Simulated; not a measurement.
# ScAlSi in the AlB2 type: phonon-mediated transition temperature, part 2 of 2

Wanted: λ, ω_log and Tc of ScAlSi in the AlB2 type. The cell shown first is a relaxed one, from steps not shown here.

DFT PBE, scalar-relativistic, plane waves, PAW; PAW set soft_1.

So far, coupling constant λ: step 2 (resistivity: q 3×3×2, k 6×6×6, scattering 12×12×12) 0.141. Also log mean phonon energy ħω_log (meV): step 2 21.1.

The structure was built from a prototype and need not be the compound's stable phase.

## (3) Coupling and resistivity: scattering mesh 18×18×16

The next rung changes the scattering mesh, which samples the Fermi surface.

File input.yaml:

```yaml
crystal:
  lattice:
    - [4.1184430913, 0.0, 0.0]
    - [-2.0592215457, 3.5666763411, 0.0]
    - [0.0, 0.0, 3.6513298091]
  atoms:
    - { symbol: Sc, position: [0.0, 0.0, 0.0] }
    - { symbol: Al, position: [0.3333333333, 0.6666666667, 0.5] }
    - { symbol: Si, position: [0.6666666667, 0.3333333333, 0.5] }
kpoints:
  mp_grid: { grid: [6, 6, 6] }
hamiltonian:
  xc: pbe
  pseudopotentials: { kind: paw, paw: { folder: soft_1 } }
scf:
  occupations: { method: methfessel_paxton, width: 0.2 }
output:
  eigenvalues: true
phonons:
  method: dfpt
  qmesh: [3, 3, 2]
  temperatures: { t_max: 1000, t_step: 50 }
  qpath:
    path:
      - [[0.0, 0.0, 0.0], [0.5, 0.0, 0.0], [0.33333333, 0.33333333, 0.0], [0.0, 0.0, 0.0], [0.0, 0.0, 0.5], [0.5, 0.0, 0.5], [0.33333333, 0.33333333, 0.5], [0.0, 0.0, 0.5]]
      - [[0.5, 0.0, 0.5], [0.5, 0.0, 0.0]]
      - [[0.33333333, 0.33333333, 0.5], [0.33333333, 0.33333333, 0.0]]
    npoints: 10
  electrical_resistivity:
    mesh: [18, 18, 16]
    temperatures: [20.0, 50.0, 77.0, 100.0, 150.0, 200.0, 300.0, 400.0, 600.0, 800.0]
  superconductivity: { mesh: [18, 18, 16] }
```

Started as:

```
$ dft run input.yaml --threads 4 --pin off --max-ram 12288MiB --backend cpu --events-out ev --progress --plain --runs-dir out
```

Numbers of over 12 decimals in the logs are rounded to 6 here.

What it wrote:

```text
[...]
Crystal: 3 atoms, lattice volume = 53.635 Å³
Basis set: ecut = 420 eV, 1021 PW (Γ), exchange–correlation on 60×60×50 points (8 copies of the dense FFT grid, shifted against one another)
Bands: 13, of which v1, the nominal top of the filled ones, is band 9 counted from 1 (8 counted from 0)
Symmetry: 12 space group operations
k-points: 28 of 216 (time reversal used)
[...]
SCF iter   1: F=—  HF=-3310.598196 eV  |F-HF|=—  |Δ(HF+E_count)|=         —  Δρ=2.46e-2  dr2=3.18e-1  ethr=3.10e-3  ⟨swp⟩=5.0  Hψ=2065  notcnv=0
[...]
SCF iter   9: F=-3310.493188 eV  HF=-3310.493188 eV  |F-HF|=2.27e-12  |Δ(HF+E_count)|=  6.82e-12  S|Δr|=    0.00e0  Δρ=7.68e-8  dr2=3.07e-12  ethr=1.00e-12  ⟨swp⟩=5.4  Hψ=1413  notcnv=0
SCF 1 converged in 9 iterations: F = -3310.493188 eV  dr2 = 3.07e-12
[...]
SCF iter   3: F=-3310.493188 eV  HF=-3310.493188 eV  |F-HF|=9.09e-13  |Δ(HF+E_count)|=    0.00e0  S|Δr|=    0.00e0  Δρ=4.97e-8  dr2=1.12e-12  ethr=1.00e-12  ⟨swp⟩=1.0  Hψ=840  notcnv=0
SCF 2 converged in 3 iterations: F = -3310.493188 eV  dr2 = 1.12e-12
[...]
NSCF: frozen V_eff on 28 k-points
[...]
SCF iter   1: F=—  HF=-3310.598196 eV  |F-HF|=—  |Δ(HF+E_count)|=         —  Δρ=2.46e-2  dr2=3.18e-1  ethr=3.10e-3  ⟨swp⟩=5.0  Hψ=2065  notcnv=0
[...]
SCF iter   9: F=-3310.493188 eV  HF=-3310.493188 eV  |F-HF|=1.82e-12  |Δ(HF+E_count)|=  7.28e-12  S|Δr|=    0.00e0  Δρ=7.64e-8  dr2=3.07e-12  ethr=1.00e-12  ⟨swp⟩=2.7  Hψ=757  notcnv=0
SCF 3 converged in 9 iterations: F = -3310.493188 eV  dr2 = 3.07e-12
[...]
SCF converged after 9 iterations
[...]
Free energy (F): -3310.493188 eV
[...]
Internal energy: -3310.497870 eV  (E = F + TS)
E sigma→0 (E₀):  -3310.494359 eV
Entropy (-TS):   0.004682 eV (1.561 meV/atom)
Fermi energy:    9.626430 eV
[...]
--- Band table (eV; the first three rows and the last of 28) ---
  k-point 0: bands = [... 5 lower, 7.0717, 7.0717, 8.8144, 9.2245, 10.0189, 11.0247, 11.0247, 11.4558]
  k-point 1: bands = [... 5 lower, 6.9184, 7.2909, 7.2909, 9.9694, 9.9694, 10.2001, 10.5891, 12.3307]
  k-point 2: bands = [... 5 lower, 4.9183, 7.8594, 7.8594, 9.2520, 9.2520, 11.0856, 11.0856, 11.1761]
  k-point 27: bands = [... 5 lower, 3.4056, 5.4659, 6.4686, 7.3414, 10.5351, 11.7638, 12.3259, 12.3800]
[...]
ASR residual: 5.413e-5 → 0.000e0 eV/Å²; symmetrization residual: 2.997e-7 eV/Å²
  ASR residual per site (eV/Å²): 5.41e-5 1.52e-5 4.08e-5
  Γ frequencies (cm⁻¹): 0.00 0.00 0.00 93.19 244.63 244.63 249.56 467.83 467.83
--- Phonons (arbitrary-q DFPT): 6 irreducible q on the 3×3×2 mesh ---
[...]
interpolated dispersion: 93 rows × 9 modes
[...]
--- Electrical resistivity: potentials and phonons of a 3×3×2 supercell ---
[...]
at the Fermi level of each mesh (of a tensor a third of its trace):
[...]
18×18×16                     0.2277              2.4968    0.1191    0.1277          21.444
          9×9×8                     0.3204              2.7093    0.1774    0.1920          20.752
  resistivity on the deck's mesh, µΩ·cm:
[...]
20.00     2.5149e-2              no     2.1546e-2     2.1546e-2     3.2356e-2       5.0598e-2         3.1021e-2
     50.00     8.0911e-1              no     6.6248e-1     6.6248e-1      1.1024e0        1.1170e0         7.9985e-1
     77.00      2.5780e0              no      2.1375e0      2.1375e0      3.4590e0        3.0961e0          2.4806e0
    100.00      4.5348e0              no      3.7929e0      3.7929e0      6.0187e0        5.1207e0          4.3439e0
    150.00      9.2382e0              no      7.8043e0      7.8043e0      1.2106e1        9.8695e0          8.8618e0
    200.00      1.4076e1              no      1.1956e1      1.1956e1      1.8316e1        1.4763e1          1.3544e1
    300.00      2.3742e1              no      2.0301e1      2.0301e1      3.0623e1        2.4670e1          2.2936e1
    400.00      3.3380e1              no      2.8669e1      2.8669e1      4.2802e1        3.4774e1          3.2324e1
    600.00      5.2822e1              no      4.5634e1      4.5634e1      6.7197e1        5.6405e1          5.1335e1
    800.00      7.2686e1              no      6.3016e1      6.3016e1      9.2026e1        8.1229e1          7.0861e1
[...]
vibrations of 18 cells: unjudged by the run; compare a larger repeat
[...]
--- Superconductivity: potentials and phonons of a 3×3×2 supercell ---
           mesh         λ    ħω_log (meV)  μ* declared at (meV)
       18×18×16    0.1191          21.444               28.694
          9×9×8    0.1774          20.752               27.524
  λ by the species' shares of the modes' patterns: Sc 0.0464, Al 0.0365, Si 0.0362
[...]
0.08      0.000         0.000    none_found    none_found    none_found    none_found     none_found
      0.10      0.000         0.000    none_found    none_found    none_found    none_found     none_found
      0.12          -             -    none_found    none_found    none_found    none_found     none_found
      0.13          -             -    none_found    none_found    none_found    none_found     none_found
      0.14          -             -    none_found    none_found    none_found    none_found     none_found
      0.16          -             -    none_found    none_found    none_found    none_found     none_found
      0.20          -             -    none_found    none_found    none_found    none_found     none_found
  none_found: no transition down to 0.1 K
[...]
vibrations of 18 cells: unjudged by the run; compare a larger repeat
[...]
```

Run time: 2.2 min. Hardware: 4 threads of Arm Neoverse V1, shared host; peak memory 1.5 GiB.

Numbers from this step:

```yaml
resistivity_at_300_k: 23.74 μΩ cm, mean of the axes
coupling_constant_lambda: 0.1191
density_of_states_at_the_fermi_level: 0.2277 states/eV a spin and cell
log_mean_phonon_energy_omega_log: 21.44 meV
transport_coupling_constant_lambda_tr: 0.1238, 0.1238, 0.1355 (xx, yy, zz)
drude_plasma_energy: 2.626, 2.626, 2.216 eV (xx, yy, zz)
resistivity_times_mean_free_path: 40.1, 40.1, 51.74 × 10⁻¹⁶ Ω m² (xx, yy, zz)
second_moment_phonon_energy_omega: 28.69 meV
```

An empty cell: under 1 mK by a formula, or no transition down to the floor of the Eliashberg search. Transition temperatures:

```tsv
μ*	McMillan Tc (K)	Allen–Dynes Tc (K)
0.08	-	-
0.1	-	-
0.12	-	-
0.13	-	-
0.14	-	-
0.16	-	-
0.2	-	-
```

Between step 2 and this run (scattering mesh 18×18×16) the value for the coupling constant λ moves from 0.141 to 0.119 (-16 %).

## (4) Coupling and resistivity: q 3×3×3, k 9×9×9, scattering 12×12×12

The next rung changes the q mesh, which sets the reach of the force constants and couplings; the k mesh of the density and its response; the scattering mesh, which samples the Fermi surface; the phonon self-energy between the q points, now taken in.

input.yaml, as its differences from that of step 3:

```diff
@@ -10,3 +10,3 @@
 kpoints:
-  mp_grid: { grid: [6, 6, 6] }
+  mp_grid: { grid: [9, 9, 9] }
 hamiltonian:
@@ -20,3 +20,3 @@
   method: dfpt
-  qmesh: [3, 3, 2]
+  qmesh: [3, 3, 3]
   temperatures: { t_max: 1000, t_step: 50 }
@@ -29,4 +29,4 @@
   electrical_resistivity:
-    mesh: [18, 18, 16]
+    mesh: [12, 12, 12]
     temperatures: [20.0, 50.0, 77.0, 100.0, 150.0, 200.0, 300.0, 400.0, 600.0, 800.0]
-  superconductivity: { mesh: [18, 18, 16] }
+  superconductivity: { mesh: [12, 12, 12] }
```

What it wrote:

```text
[...]
Crystal: 3 atoms, lattice volume = 53.635 Å³
Basis set: ecut = 420 eV, 1021 PW (Γ), exchange–correlation on 60×60×50 points (8 copies of the dense FFT grid, shifted against one another)
Bands: 13, of which v1, the nominal top of the filled ones, is band 9 counted from 1 (8 counted from 0)
Symmetry: 12 space group operations
k-points: 60 of 729 (time reversal used)
[...]
SCF iter   1: F=—  HF=-3310.593170 eV  |F-HF|=—  |Δ(HF+E_count)|=         —  Δρ=2.45e-2  dr2=3.14e-1  ethr=3.10e-3  ⟨swp⟩=5.0  Hψ=4482  notcnv=0
[...]
SCF iter   9: F=-3310.489026 eV  HF=-3310.489026 eV  |F-HF|=4.55e-13  |Δ(HF+E_count)|=  6.37e-12  S|Δr|=    0.00e0  Δρ=4.67e-8  dr2=6.13e-13  ethr=1.00e-12  ⟨swp⟩=5.0  Hψ=3018  notcnv=0
SCF 1 converged in 9 iterations: F = -3310.489026 eV  dr2 = 6.13e-13
[...]
SCF iter   3: F=-3310.489026 eV  HF=-3310.489026 eV  |F-HF|=3.18e-12  |Δ(HF+E_count)|=  2.27e-12  S|Δr|=    0.00e0  Δρ=7.69e-8  dr2=3.48e-12  ethr=1.00e-12  ⟨swp⟩=2.2  Hψ=1510  notcnv=0
SCF 2 converged in 3 iterations: F = -3310.489026 eV  dr2 = 3.48e-12
[...]
SCF iter   1: F=—  HF=-3310.593170 eV  |F-HF|=—  |Δ(HF+E_count)|=         —  Δρ=2.45e-2  dr2=3.14e-1  ethr=3.10e-3  ⟨swp⟩=5.0  Hψ=4482  notcnv=0
[...]
SCF iter   9: F=-3310.489026 eV  HF=-3310.489026 eV  |F-HF|=4.55e-13  |Δ(HF+E_count)|=  5.91e-12  S|Δr|=    0.00e0  Δρ=4.73e-8  dr2=6.45e-13  ethr=1.00e-12  ⟨swp⟩=2.1  Hψ=1574  notcnv=0
SCF 3 converged in 9 iterations: F = -3310.489026 eV  dr2 = 6.45e-13
[...]
SCF converged after 9 iterations
[...]
Free energy (F): -3310.489026 eV
[...]
Internal energy: -3310.491492 eV  (E = F + TS)
E sigma→0 (E₀):  -3310.489642 eV
Entropy (-TS):   0.002466 eV (0.822 meV/atom)
Fermi energy:    9.625562 eV
Step filling:    the computed levels leave a gap of 0.0000 eV = 0.0 smearing widths at the electron count; against every level under it full and every level over it empty, smearing changes F+E_penalty+E_count by +0.484 meV and its σ→0 estimate by -0.133 meV
[...]
--- Band table (eV; the first three rows and the last of 60) ---
  k-point 0: bands = [... 5 lower, 7.0710, 7.0710, 8.8209, 9.2215, 10.0160, 11.0260, 11.0260, 11.4649]
  k-point 1: bands = [... 5 lower, 7.1696, 7.1696, 7.6511, 9.9344, 10.2742, 10.3359, 10.3359, 12.2443]
  k-point 2: bands = [... 5 lower, 6.1941, 7.4526, 7.4526, 9.6657, 9.6657, 10.4811, 10.9495, 11.9918]
  k-point 59: bands = [... 5 lower, 3.3795, 5.4110, 6.5304, 7.4009, 10.6153, 11.8053, 12.3113, 12.3512]
[...]
ASR residual: 3.230e-5 → 0.000e0 eV/Å²; symmetrization residual: 1.721e-7 eV/Å²
  ASR residual per site (eV/Å²): 5.19e-6 1.72e-5 3.23e-5
  Γ frequencies (cm⁻¹): 0.00 0.00 0.00 93.82 239.22 239.22 252.82 463.94 463.94
--- Phonons (arbitrary-q DFPT): 6 irreducible q on the 3×3×3 mesh ---
[...]
interpolated dispersion: 93 rows × 9 modes
[...]
--- Electrical resistivity: potentials and phonons of a 3×3×3 supercell ---
[...]
at the Fermi level of each mesh (of a tensor a third of its trace):
[...]
12×12×12                     0.2625              2.5165    0.1439    0.1556          20.855
          6×6×6                     0.2431              2.4083    0.1618    0.1497          20.836
          3×3×3                     0.3131              1.6108    0.2059    0.2193          19.984
  resistivity on the deck's mesh, µΩ·cm:
[...]
20.00     2.7241e-2              no     2.5002e-2     2.5002e-2     3.1717e-2       6.0310e-2         3.1235e-2
     50.00     9.5752e-1              no     8.2621e-1     8.2621e-1      1.2202e0        1.3338e0         9.3362e-1
     77.00      3.0258e0              no      2.6731e0      2.6732e0      3.7312e0        3.6537e0          2.9027e0
    100.00      5.2875e0              no      4.7356e0      4.7356e0      6.3913e0        6.0098e0          5.0626e0
    150.00      1.0664e1              no      9.6768e0      9.6769e0      1.2637e1        1.1482e1          1.0237e1
    200.00      1.6103e1              no      1.4650e1      1.4650e1      1.9007e1        1.7010e1          1.5503e1
    300.00      2.6624e1              no      2.4083e1      2.4083e1      3.1705e1        2.7801e1          2.5712e1
    400.00      3.6757e1              no      3.2933e1      3.2934e1      4.4403e1        3.8380e1          3.5556e1
    600.00      5.6811e1              no      5.0065e1      5.0065e1      7.0303e1        6.0172e1          5.5096e1
    800.00      7.7246e1              no      6.7320e1      6.7320e1      9.7098e1        8.4400e1          7.5124e1
[...]
vibrations of 27 cells: unjudged by the run; compare a larger repeat
[...]
at the force constants' own smearing the fine mesh and the k-points of their solves give squared frequencies that differ by 9.8 % of the larger at the most, at (0, 0, 0)
--- Superconductivity: potentials and phonons of a 3×3×3 supercell ---
           mesh         λ    ħω_log (meV)  μ* declared at (meV)
       12×12×12    0.1439          20.855               27.836
          6×6×6    0.1618          20.836               26.996
          3×3×3    0.2059          19.984               26.286
  λ by the species' shares of the modes' patterns: Sc 0.0577, Al 0.0447, Si 0.0415
[...]
0.08      0.000         0.000    none_found    none_found    none_found    none_found     none_found
      0.10      0.000         0.000    none_found    none_found    none_found    none_found     none_found
      0.12      0.000         0.000    none_found    none_found    none_found    none_found     none_found
      0.13      0.000         0.000    none_found    none_found    none_found    none_found     none_found
      0.14          -             -    none_found    none_found    none_found    none_found     none_found
      0.16          -             -    none_found    none_found    none_found    none_found     none_found
      0.20          -             -    none_found    none_found    none_found    none_found     none_found
  none_found: no transition down to 0.1 K
[...]
vibrations of 27 cells: unjudged by the run; compare a larger repeat
[...]
```

Wall time 9.1 min (4 threads); peak memory 3.9 GiB.

Numbers from this step:

| Quantity | Value |
| --- | --- |
| zero point energy | 0.1360 eV/cell |
| highest frequency, solved or plainly interpolated | 485.6 cm⁻¹ |
| Debye temperature (second moment) | 510 K |
| resistivity at 300 K | 26.62 μΩ cm, mean of the axes |
| coupling constant λ | 0.1439 |
| density of states at the Fermi level | 0.2625 states/eV a spin and cell |
| log mean phonon energy ħω_log | 20.85 meV |
| transport coupling constant λ_tr | 0.1453, 0.1453, 0.1761 (xx, yy, zz) |
| Drude plasma energy | 2.532, 2.532, 2.485 eV (xx, yy, zz) |
| resistivity times mean free path | 43.78, 43.78, 37.05 × 10⁻¹⁶ Ω m² (xx, yy, zz) |
| second-moment phonon energy ħω₂ | 27.84 meV |

An empty cell: under 1 mK by a formula, or no transition down to the floor of the Eliashberg search. Transition temperatures:

```tsv
μ*	McMillan Tc (K)	Allen–Dynes Tc (K)
0.08	-	-
0.1	-	-
0.12	-	-
0.13	-	-
0.14	-	-
0.16	-	-
0.2	-	-
```

The Eliashberg function α²F has structure finer than the step of the table below, so its rows give means over 2 meV, whole bins alone (the curve runs from 0.235 to 60.0 meV). Peaks (meV: height): α²F 18.6: 0.082, 20.5: 0.107, 22.8: 0.124, 28.5: 0.114, 31.3: 0.0969, 58.1: 0.247; α²F tr 18.6: 0.101, 20.5: 0.137, 22.8: 0.149, 28.5: 0.124, 31.3: 0.105, 58.1: 0.173, 59.0: 0.142.

The Eliashberg function α²F by phonon energy; means over each step:

```tsv
phonon energy (meV)	α²F	α²F tr
2	3.2e-5	1.0e-5
4	4.9e-4	2.9e-4
6	0.00244	0.00249
8	0.0135	0.0168
10	0.0235	0.0284
12	0.0335	0.0358
14	0.0324	0.0379
16	0.0301	0.0352
18	0.0502	0.0593
20	0.0619	0.0705
22	0.0551	0.0630
24	0.0713	0.0720
26	0.0641	0.0614
28	0.0933	0.102
30	0.0411	0.0359
32	0.0339	0.0372
34	0.00422	0.00446
36	0.00300	0.00318
38	0.00475	0.00500
40	0.00955	0.0104
42	0.0104	0.0123
44	0.00273	0.00407
46	1.0e-5	1.0e-5
48	0.00223	0.00280
50	0.00807	0.00917
52	0.0112	0.0126
54	0.00654	0.00669
56	0.0238	0.0187
58	0.134	0.107
```

The Eliashberg function α²F has structure finer than the step of the table below, so its rows give means over 2.5 meV, whole bins alone (the curve runs from 0.235 to 60.0 meV). Peaks (meV: height): α²F 20.46: 0.107, 22.81: 0.124, 28.45: 0.114, 58.08: 0.247; Sc 18.58: 0.0365, 23.28: 0.085, 27.04: 0.063, 31.28: 0.0486; Al 20.46: 0.0345, 28.45: 0.0299, 31.28: 0.0281, 58.08: 0.131; Si 20.46: 0.0543, 22.81: 0.0335, 28.45: 0.0249, 58.08: 0.117.

The Eliashberg function α²F by phonon energy; means over each step:

```tsv
phonon energy (meV)	α²F	Sc	Al	Si
2.5	8.3e-5	2.3e-5	1.8e-5	4.5e-6
5.0	0.00122	5.6e-4	3.5e-4	3.1e-4
7.5	0.00974	0.00480	0.00390	0.00102
10.0	0.0241	0.0111	0.0111	0.00192
12.5	0.0342	0.0102	0.0161	0.00790
15.0	0.0308	0.00888	0.0103	0.0116
17.5	0.0418	0.0153	0.00798	0.0185
20.0	0.0590	0.0175	0.0137	0.0278
22.5	0.0731	0.0505	0.00740	0.0152
25.0	0.0534	0.0333	0.0109	0.00919
27.5	0.0898	0.0514	0.0221	0.0163
30.0	0.0474	0.0233	0.0125	0.0116
32.5	0.0228	0.0100	0.00683	0.00594
35.0	0.00309	4.2e-4	0.00113	0.00155
37.5	0.00414	2.0e-4	0.00160	0.00239
40.0	0.00950	2.0e-4	0.00336	0.00599
42.5	0.00868	6.9e-5	0.00222	0.00639
45.0	5.5e-4	0	5.5e-5	5.0e-4
47.5	0.00126	1.5e-6	0.00101	2.3e-4
50.0	0.00816	9.2e-5	0.00546	0.00260
52.5	0.00988	9.3e-5	0.00592	0.00386
55.0	0.0101	1.3e-5	0.00558	0.00451
57.5	0.107	1.7e-4	0.0565	0.0500
```

## (5) What came out

```
meshes                        : q 3×3×3, k 9×9×9, scattering 12×12×12
coupling constant λ           : 0.144
log mean phonon energy ħω_log : 20.9 meV
```

In words: In the last run (PBE, q 3×3×3, k 9×9×9, scattering 12×12×12), with λ = 0.14 and ħω_log = 20.9 meV, Tc at μ* = 0.13 is under 1 mK by the formulas. In that run Allen and Dynes's formula gives no transition above 0.05 K at μ* = 0.10 or more. By the run's own test λ is not converged in the fine mesh: it moves by 12 % between the two finest, and by up to 49 % in the other runs. The run's transport test calls it not converged in the mesh; ρ(300 K) moves by 76 % in the component that moves most. Over the runs, λ takes the values 0.141, 0.119 and 0.144, in the order shown. The structure is a hand-built model. The compound is a prototype filled by a generator; whether it can be made, and whether it orders so, was not tested. μ* is a typed number, phonons are harmonic, and spin fluctuations are left out; with λ this near or under μ*(1 + 0.62 λ), the formulas give Tc only to its order of magnitude, or none.

[Logs are printed without paths, hosts, clocks, repeated set-up lines and the standing remarks that a program may print on its own settings, such as how far it seeks lower states.]

[Hosts, paths, dates, database ids (printed as entryN), source tags and the programs' standing remarks are cut or masked in the printed files.]
